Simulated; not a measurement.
## ScBr3 (model cell, started as ReO3 type): phonons and vibrational spectra

How does ScBr3 (model cell, started as ReO3 type) vibrate, and is this structure a minimum?

Calculated with an electronic-structure code; DFT PBE, scalar-relativistic, plane waves, PAW.

The structure was built from a prototype and need not be the compound's stable phase.

## (1) The structure

Symmetry: Pm-3m, No. 221, cubic system. The conventional cell has a = 5.248 Å, b = 5.248 Å, c = 5.248 Å, α = 90.00°, β = 90.00°, γ = 90.00°. Nearest to Sc lie 6 Br at 2.62 Å. Br has 2 Sc at 2.62 Å nearest. Farther neighbours and most contacts between anions are not listed.

## (2) Relaxation

The cell and atoms are relaxed, since residual forces and stress would shift the frequencies.

Contents of input.yaml:

```yaml
crystal:
  lattice:
    - [5.2477, 0.0, 0.0]
    - [0.0, 5.2477, 0.0]
    - [0.0, 0.0, 5.2477]
  atoms:
    - { symbol: Sc, position: [0.0, 0.0, 0.0] }
    - { symbol: Br, position: [0.5, 0.0, 0.0] }
    - { symbol: Br, position: [0.0, 0.5, 0.0] }
    - { symbol: Br, position: [0.0, 0.0, 0.5] }
kpoints:
  mp_grid: { grid: [6, 6, 6] }
hamiltonian:
  xc: pbe
scf:
  occupations: { method: gaussian, width: 0.02 }
output:
  forces: true
  stress: true
  eigenvalues: true
relax:
  adjacent_minimum: "off"
  f_tol: 0.005
  max_steps: 80
  cell: { stress_tol: 0.05 }
```

Started as:

```
$ dft run input.yaml --threads 4 --pin off --max-ram 7168MiB --backend cpu --events-out ev --progress --plain --runs-dir out
```

Numbers of over 12 decimals in the logs are rounded to 6 here.

What it wrote:

```text
Engine: dft, aarch64-unknown-linux-gnu
Pseudopotentials: kind: paw
Pseudopotential: Sc, paw, valence charge 11, recommended cutoff 420 eV (normal), Sc.paw
Pseudopotential: Br, paw, valence charge 7, recommended cutoff 420 eV (normal), Br.paw
Functional definition: PBE
  parameter kappa = 0.804
  parameter beta = 0.066725
  exchange = pbe_x(kappa = kappa, mu = beta*pi^2/3)
  correlation = pbe_c(beta = beta)
Crystal: 4 atoms, lattice volume = 144.513 Å³
Basis set: ecut = 420 eV, 2801 PW (Γ), exchange–correlation on 72×72×72 points (8 copies of the dense FFT grid, shifted against one another)
Bands: 20, of which v1, the nominal top of the filled ones, is band 16 counted from 1 (15 counted from 0)
Symmetry: 48 space group operations
Space group: Pm-3m (ITA 221), of the structure as read, at distance tolerance 5.2e-5 Å
k-points: 20 of 216
Non-local potential: Sc, projectors of the file, l = 0: 3, l = 1: 2, l = 2: 3, l = 3: 1
Non-local potential: Br, projectors of the file, l = 0: 2, l = 1: 2, l = 2: 2
PAW form: soft (Blöchl's): semilocal exchange-correlation on the pseudo side does not see the compensation charge
PAW one-centre angular grid: Sc, 590 points (default); XC on 64 Gauss nodes
PAW one-centre angular grid: Br, 110 points (default); XC on 64 Gauss nodes
Initial density: superposition of atomic densities (neutral atoms: chi_scale 0, normalization atom), corrected by the library's trained network
Initial wavefunctions: pseudopotential atomic-orbital guess
Functional: x = pbe(κ = 0.804, μ = 0.219515), c = pbe(β = 0.066725)
SCF iter   1: F=—  HF=-10491.653792 eV  |F-HF|=—  |Δ(HF+E_count)|=         —  Δρ=1.40e-3  dr2=5.32e-3  ethr=1.77e-3  ⟨swp⟩=7.4  Hψ=2245  notcnv=0
preconditioner: auto → Resta (q_TF=auto, 2.122 Å⁻¹)  ε∞=4.9  [insulator: Δε(μ)=1.861 eV  Ē_g=7.646 eV  σ=0.020 eV  W_gap=1.00  n_scr=26 (ndim 8)  ℏωp=15.1 eV  f_vac=0.205  D(μ)=0.00/eV (n_scr^D=0)  ε∞_Penn≈4.9]
SCF iter   2: F=—  HF=-10491.653595 eV  |F-HF|=—  |Δ(HF+E_count)|=   1.97e-4  Δρ=4.23e-4  dr2=1.92e-4  ethr=1.66e-5  ⟨swp⟩=2.3  Hψ=827  notcnv=0
SCF iter   3: F=—  HF=-10491.653649 eV  |F-HF|=—  |Δ(HF+E_count)|=   5.41e-5  Δρ=2.03e-4  dr2=8.07e-5  ethr=6.01e-7  ⟨swp⟩=2.2  Hψ=810  notcnv=0
SCF iter   4: F=—  HF=-10491.653662 eV  |F-HF|=—  |Δ(HF+E_count)|=   1.30e-5  Δρ=4.94e-5  dr2=9.44e-6  ethr=2.52e-7  ⟨swp⟩=2.5  Hψ=684  notcnv=0
SCF iter   5: F=—  HF=-10491.653635 eV  |F-HF|=—  |Δ(HF+E_count)|=   2.76e-5  Δρ=1.78e-5  dr2=7.08e-7  ethr=2.95e-8  ⟨swp⟩=2.1  Hψ=540  notcnv=0
SCF iter   6: F=-10491.653632 eV  HF=-10491.653633 eV  |F-HF|=7.23e-8  |Δ(HF+E_count)|=   2.02e-6  Δρ=5.15e-6  dr2=3.03e-8  ethr=3.13e-10  ⟨swp⟩=6.0  Hψ=1864  notcnv=0
SCF 1 converged in 6 iterations: F = -10491.653632 eV  dr2 = 3.03e-8
  greatest PAW one-centre occupation: 0.998 electrons in one spin orbital (limit 2), on the Sc atom at site 0 (counted from 0), in its partial waves of l = 0
relax step   1: F+E_penalty+E_count = -10491.65363249 eV  Δ(F+E_penalty+E_count) = +0.000e0 eV  max|allowed force component| = 3.155e-29 eV/Å  Δτ_max = 0.0000 Å  P = +1.115 GPa  Ω = 144.513 Å³  (6 SCF iters, dr2 threshold 1.00e-7 eV, accepted)
Crystal: 4 atoms, lattice volume = 150.274 Å³
Basis set: ecut = 420 eV, 2945 PW (Γ), exchange–correlation on 72×72×72 points (8 copies of the dense FFT grid, shifted against one another)
Initial density: handed on by an earlier stage of this run
Initial wavefunctions: those handed on with the density
iter 1 solved again at ethr=1.04e-4 eV; its pass at ethr=3.10e-3 eV (dr2=3.31e-2 eV) is discarded
SCF iter   1: F=—  HF=-10491.676681 eV  |F-HF|=—  |Δ(HF+E_count)|=         —  Δρ=2.67e-3  dr2=3.23e-2  ethr=1.04e-4  ⟨swp⟩=1.2  Hψ=2532  notcnv=0
preconditioner: auto → Resta (q_TF=auto, 2.108 Å⁻¹)  ε∞=4.8  [insulator: Δε(μ)=2.066 eV  Ē_g=7.648 eV  σ=0.020 eV  W_gap=1.00  n_scr=26 (ndim 8)  ℏωp=14.8 eV  f_vac=0.217  D(μ)=0.00/eV (n_scr^D=0)  ε∞_Penn≈4.8]
SCF iter   2: F=—  HF=-10491.669040 eV  |F-HF|=—  |Δ(HF+E_count)|=   7.64e-3  Δρ=1.03e-3  dr2=2.82e-3  ethr=1.01e-4  ⟨swp⟩=2.4  Hψ=661  notcnv=0
SCF iter   3: F=—  HF=-10491.668234 eV  |F-HF|=—  |Δ(HF+E_count)|=   8.07e-4  Δρ=4.48e-4  dr2=1.08e-3  ethr=8.82e-6  ⟨swp⟩=3.0  Hψ=762  notcnv=0
SCF iter   4: F=—  HF=-10491.667808 eV  |F-HF|=—  |Δ(HF+E_count)|=   4.26e-4  Δρ=1.21e-4  dr2=5.90e-5  ethr=3.37e-6  ⟨swp⟩=2.2  Hψ=720  notcnv=0
SCF iter   5: F=—  HF=-10491.667951 eV  |F-HF|=—  |Δ(HF+E_count)|=   1.43e-4  Δρ=3.91e-5  dr2=3.99e-6  ethr=1.84e-7  ⟨swp⟩=2.6  Hψ=652  notcnv=0
SCF iter   6: F=-10491.667942 eV  HF=-10491.667943 eV  |F-HF|=1.14e-6  |Δ(HF+E_count)|=   7.81e-6  Δρ=9.26e-6  dr2=2.37e-7  ethr=1.25e-9  ⟨swp⟩=3.5  Hψ=1740  notcnv=0
SCF 2 converged in 6 iterations: F = -10491.667942 eV  dr2 = 2.37e-7
relax step   2: F+E_penalty+E_count = -10491.66794222 eV  Δ(F+E_penalty+E_count) = -1.431e-2 eV  max|allowed force component| = 9.947e-31 eV/Å  Δτ_max = 0.0000 Å  P = -0.250 GPa  Ω = 150.274 Å³  energy of the carried Pulay correction = -3.873e-4 eV  (6 SCF iters, dr2 threshold 4.00e-7 eV, accepted)
Crystal: 4 atoms, lattice volume = 149.186 Å³
iter 1 solved again at ethr=3.38e-6 eV; its pass at ethr=3.10e-3 eV (dr2=1.08e-3 eV) is discarded
SCF iter   1: F=—  HF=-10491.669053 eV  |F-HF|=—  |Δ(HF+E_count)|=         —  Δρ=5.06e-4  dr2=1.13e-3  ethr=3.38e-6  ⟨swp⟩=2.4  Hψ=2509  notcnv=0
preconditioner: auto → Resta (q_TF=auto, 2.111 Å⁻¹)  ε∞=4.9  [insulator: Δε(μ)=1.873 eV  Ē_g=7.513 eV  σ=0.020 eV  W_gap=1.00  n_scr=26 (ndim 8)  ℏωp=14.9 eV  f_vac=0.213  D(μ)=0.00/eV (n_scr^D=0)  ε∞_Penn≈4.9]
SCF iter   2: F=—  HF=-10491.668797 eV  |F-HF|=—  |Δ(HF+E_count)|=   2.56e-4  Δρ=1.95e-4  dr2=9.20e-5  ethr=3.38e-6  ⟨swp⟩=2.0  Hψ=656  notcnv=0
SCF iter   3: F=—  HF=-10491.668928 eV  |F-HF|=—  |Δ(HF+E_count)|=   1.31e-4  Δρ=8.70e-5  dr2=3.69e-5  ethr=2.88e-7  ⟨swp⟩=2.3  Hψ=703  notcnv=0
SCF iter   4: F=—  HF=-10491.668915 eV  |F-HF|=—  |Δ(HF+E_count)|=   1.32e-5  Δρ=2.18e-5  dr2=1.88e-6  ethr=1.15e-7  ⟨swp⟩=2.0  Hψ=632  notcnv=0
SCF iter   5: F=-10491.668914 eV  HF=-10491.668914 eV  |F-HF|=3.11e-7  |Δ(HF+E_count)|=   6.72e-7  Δρ=5.90e-6  dr2=1.16e-7  ethr=4.87e-10  ⟨swp⟩=3.9  Hψ=1757  notcnv=0
SCF 3 converged in 5 iterations: F = -10491.668914 eV  dr2 = 1.16e-7
relax step   3: F+E_penalty+E_count = -10491.66891376 eV  Δ(F+E_penalty+E_count) = -9.715e-4 eV  max|allowed force component| = 1.324e-30 eV/Å  Δτ_max = 0.0000 Å  P = -0.014 GPa  Ω = 149.186 Å³  energy of the carried Pulay correction = -3.153e-4 eV  (5 SCF iters, dr2 threshold 1.56e-7 eV, accepted)
Initial wavefunctions: pseudopotential atomic-orbital guess (no wavefunctions were taken with the density)
iter 1 solved again at ethr=1.48e-7 eV; its pass at ethr=3.10e-3 eV (dr2=4.75e-5 eV) is discarded
SCF iter   1: F=—  HF=-10491.669044 eV  |F-HF|=—  |Δ(HF+E_count)|=         —  Δρ=2.46e-5  dr2=2.33e-7  ethr=1.48e-7  ⟨swp⟩=4.1  Hψ=3557  notcnv=0
preconditioner: auto → Resta (q_TF=auto, 2.111 Å⁻¹)  ε∞=4.9  [insulator: Δε(μ)=1.904 eV  Ē_g=7.539 eV  σ=0.020 eV  W_gap=1.00  n_scr=26 (ndim 8)  ℏωp=14.9 eV  f_vac=0.214  D(μ)=0.00/eV (n_scr^D=0)  ε∞_Penn≈4.9]
SCF iter   2: F=—  HF=-10491.669205 eV  |F-HF|=—  |Δ(HF+E_count)|=   1.61e-4  Δρ=1.40e-5  dr2=1.03e-7  ethr=7.27e-10  ⟨swp⟩=2.6  Hψ=747  notcnv=0
SCF iter   3: F=—  HF=-10491.669206 eV  |F-HF|=—  |Δ(HF+E_count)|=   3.45e-7  Δρ=3.91e-6  dr2=4.24e-8  ethr=3.21e-10  ⟨swp⟩=2.8  Hψ=769  notcnv=0
SCF iter   4: F=—  HF=-10491.669206 eV  |F-HF|=—  |Δ(HF+E_count)|=   3.60e-8  Δρ=1.79e-6  dr2=5.01e-9  ethr=1.33e-10  ⟨swp⟩=2.4  Hψ=600  notcnv=0
SCF iter   5: F=—  HF=-10491.669206 eV  |F-HF|=—  |Δ(HF+E_count)|=   7.46e-9  Δρ=1.03e-6  dr2=1.47e-9  ethr=1.57e-11  ⟨swp⟩=2.3  Hψ=541  notcnv=0
SCF iter   6: F=-10491.669206 eV  HF=-10491.669206 eV  |F-HF|=1.82e-12  |Δ(HF+E_count)|=   1.03e-9  Δρ=6.24e-8  dr2=3.72e-12  ethr=1.00e-12  ⟨swp⟩=4.0  Hψ=1845  notcnv=0
SCF 4 converged in 6 iterations: F = -10491.669206 eV  dr2 = 3.72e-12
relax step   4: F+E_penalty+E_count = -10491.66920561 eV  Δ(F+E_penalty+E_count) = -2.918e-4 eV  max|allowed force component| = 1.617e-30 eV/Å  Δτ_max = 0.0000 Å  P = -0.016 GPa  Ω = 149.186 Å³  stress off target by 1.59e-2 GPa  SCF on the basis re-selected at this cell (its energy is not comparable with the rows above)  (6 SCF iters)
basis re-selected at this cell: Δ(F+E_penalty+E_count) = -2.918e-4 eV, ΔP = -0.002 GPa vs the last step (what re-selecting the basis moved, of the pressure what is left beyond the Pulay correction that the steps carried, after the strain that the cell walked since its last selection, with what the two solves' SCF thresholds leave and, on support functions, any second-order correction that the steps lacked; it is no m [...]
SCF converged after 6 iterations
Free energy (F): -10491.669206 eV
Harris-Foulkes:  -10491.669206 eV  (|F-HF|=1.82e-12)
Internal energy: -10491.669206 eV  (E = F + TS)
E sigma→0 (E₀):  -10491.669206 eV
Fermi energy:    2.011703 eV
--- Per-component energies (eV) ---
  E_band       = -347.717141
  E_kinetic    = 660.527554
  E_local      = -2341.270844  (includes V_loc(G=0)·N_el)
  E_nonlocal   = 290.452836
  E_hartree    = 815.858477
  E_xc         = -898.342203
  E_vxc        = -440.348012  (∫ρ·V_xc dr)
  E_paw        = -7693.986371  (= ΣΔE_a)
  E_vpaw       = -148.795622  (= ΣTr[D̂ρ^β])
  E_aug_tail   = 0.000009  (compensation charges beyond the density's cutoff)
  E_ewald      = -1324.908664
  E_smearing   = -0.000000  (= −TS)
  E_closure    = 0.000000  (closes the sum)
  Σ components = -10491.669206   (vs F -10491.669206, Δ=0.00e0)
--- Forces (eV/Å), atoms counted from 1 ---
  atom   1  Sc     0.00000000    -0.00000000    -0.00000000
  atom   2  Br     0.00000000     0.00000000     0.00000000
  atom   3  Br     0.00000000    -0.00000000    -0.00000000
  atom   4  Br     0.00000000     0.00000000    -0.00000000
  max |Σ_I F_I| component: 2.05e-30 eV/Å
--- Stress (GPa, compression-positive) ---
       -0.015856       0.000000       0.000000
        0.000000      -0.015856       0.000000
        0.000000       0.000000      -0.015856
  P = ⅓ Tr σ = -0.0159 GPa (-0.159 kbar)
--- Band table (eV; the first three rows and the last of 20) ---
  k-point 0: bands = [... 12 lower, 0.2816, 0.4981, 0.4981, 0.4981, 2.9636, 2.9636, 2.9636, 3.6633]
  k-point 1: bands = [... 12 lower, 0.1544, 0.2426, 0.4393, 0.4393, 2.9680, 3.2277, 3.2277, 3.6640]
  k-point 2: bands = [... 12 lower, -0.2195, 0.1668, 0.4203, 0.4203, 2.9770, 3.6652, 3.7039, 3.7039]
  k-point 19: bands = [... 12 lower, -1.4258, 1.0599, 1.0599, 1.0599, 4.2810, 4.2810, 4.2810, 6.5069]
--- Relaxed structure (3 steps of the walk, 3 accepted, 1 SCFs on fresh bases) ---
  F+E_penalty+E_count = -10491.66920561 eV   max|allowed force component| = 1.617e-30 eV/Å   (the final SCF, on the basis selected at the relaxed cell)
  cell:  # Å, volume = 149.1858 Å³
    - [5.303661, 0, 0]
    - [0, 5.303661, 0.0]
    - [0, 0.0, 5.303661]
  atoms:
    - { symbol: Sc, position: [0, 0, 0] }
    - { symbol: Br, position: [0.5, 0, 0] }
    - { symbol: Br, position: [0, 0.5, 0] }
    - { symbol: Br, position: [0, 0, 0.5] }
```

Run time: 3.8 s. Hardware: 4 threads of Arm Neoverse V2, shared host; peak memory 0.44 GiB.

The steps of the relaxation:

| step | energy less that of the first step (eV) | largest force component (eV/Å) | pressure (GPa) | volume (Å³) |
| --- | --- | --- | --- | --- |
| 1 | 0.0000 | 0.0000 | 1.12 | 144.51 |
| 2 | -0.0143 | 0.0000 | -0.25 | 150.27 |
| 3 | -0.0153 | 0.0000 | -0.01 | 149.19 |
| 4* | -0.0156 | 0.0000 | -0.02 | 149.19 |

Relaxation steps marked * repeat the geometry before them on a plane-wave basis chosen anew for their cell, so energy and pressure can jump there.

Forces are held to the 48 operations that the run works with; a distortion that breaks them can't arise in this run.

```csv
"conventional cell, symmetrised",before,after,change
a (Å),5.248,5.304,+1.1 %
b (Å),5.248,5.304,+1.1 %
c (Å),5.248,5.304,+1.1 %
volume (Å³/atom),36.13,37.30,+3.2 %
```

Final coordinates:

```xyz
4
Lattice="5.3037 0.0000 0.0000 0.0000 5.3037 0.0000 0.0000 0.0000 5.3037" Properties=species:S:1:pos:R:3 pbc="T T T"
Sc    0.0000    0.0000    0.0000
Br    2.6518    0.0000    0.0000
Br    0.0000    2.6518    0.0000
Br    0.0000    0.0000    2.6518
```

This step gave:

```
pressure           : -0.01586 GPa
gap on the k-mesh  : 1.904 eV
volume per atom    : 37.30 Å³
direct gap on mesh : 2.465 eV
```

In this step the volume went from 36.13 to 37.30 Å³/atom.

## (3) Relaxing to small forces for the phonons

Phonons need a cell at rest on their own settings, so the relaxation is repeated with tight tolerances on forces and stress on the k mesh and occupations of the first response run.

input.yaml, the sections that differ from step 2:

```yaml
crystal:
  lattice:
    - [5.303661453, 0.0, 0.0]
    - [0.0, 5.303661453, 0.0]
    - [0.0, 0.0, 5.303661453]
  atoms:
    - { symbol: Sc, position: [0.0, 0.0, 0.0] }
    - { symbol: Br, position: [0.5, 0.0, 0.0] }
    - { symbol: Br, position: [0.0, 0.5, 0.0] }
    - { symbol: Br, position: [0.0, 0.0, 0.5] }
scf:
  occupations: { method: fixed }
relax:
  adjacent_minimum: "off"
  f_tol: 0.001
  max_steps: 60
  cell: { stress_tol: 0.01 }
# kpoints, hamiltonian, output: as in step 2
```

What it wrote:

```text
[...]
Crystal: 4 atoms, lattice volume = 149.186 Å³
Basis set: ecut = 420 eV, 2945 PW (Γ), exchange–correlation on 72×72×72 points (8 copies of the dense FFT grid, shifted against one another)
Bands: 20, of which v1, the nominal top of the filled ones, is band 16 counted from 1 (15 counted from 0)
Symmetry: 48 space group operations
[...]
k-points: 20 of 216
[...]
k-point 19: bands = [... 12 lower, -1.4233, 1.0647, 1.0647, 1.0647, 4.2879, 4.2879, 4.2879, 6.5159]
--- Relaxed structure (2 steps of the walk, 2 accepted, 1 SCFs on fresh bases) ---
[...]
cell:  # Å, volume = 149.1019 Å³
    - [5.302668, 0, 0]
    - [0, 5.302668, 0]
    - [0, 0, 5.302668]
  atoms:
    - { symbol: Sc, position: [0, 0, 0] }
    - { symbol: Br, position: [0.5, 0, 0] }
    - { symbol: Br, position: [0, 0.5, 0] }
    - { symbol: Br, position: [0, 0, 0.5] }
[key lines of the parts left out:]
SCF converged after 10 iterations
Free energy (F): -10491.669212 eV
Fermi energy:    1.064710 eV
P = ⅓ Tr σ = 0.0028 GPa (0.028 kbar)
```

Elapsed: 3 s, on 4 threads; peak memory 0.44 GiB.

Little changed from the start: no atom moved by 0.005 Å and no cell edge by 0.1 %.

Numbers from this step:

```yaml
pressure: 0.002769 GPa
volume_per_atom: 37.28 Å³
direct_gap_on_mesh: 2.466 eV
```

The forces vanish by symmetry and the pressure is 0.003 GPa, within the tolerances set. The cell now holds 37.28 Å³/atom.

(Part 1 of 3 ends here.)

[Logs are printed without paths, hosts, clocks, repeated set-up lines and the standing remarks that a program may print on its own settings, such as how far it seeks lower states.]

[Hosts, paths, dates, database ids (printed as entryN), source tags and the programs' standing remarks are cut or masked in the printed files.]
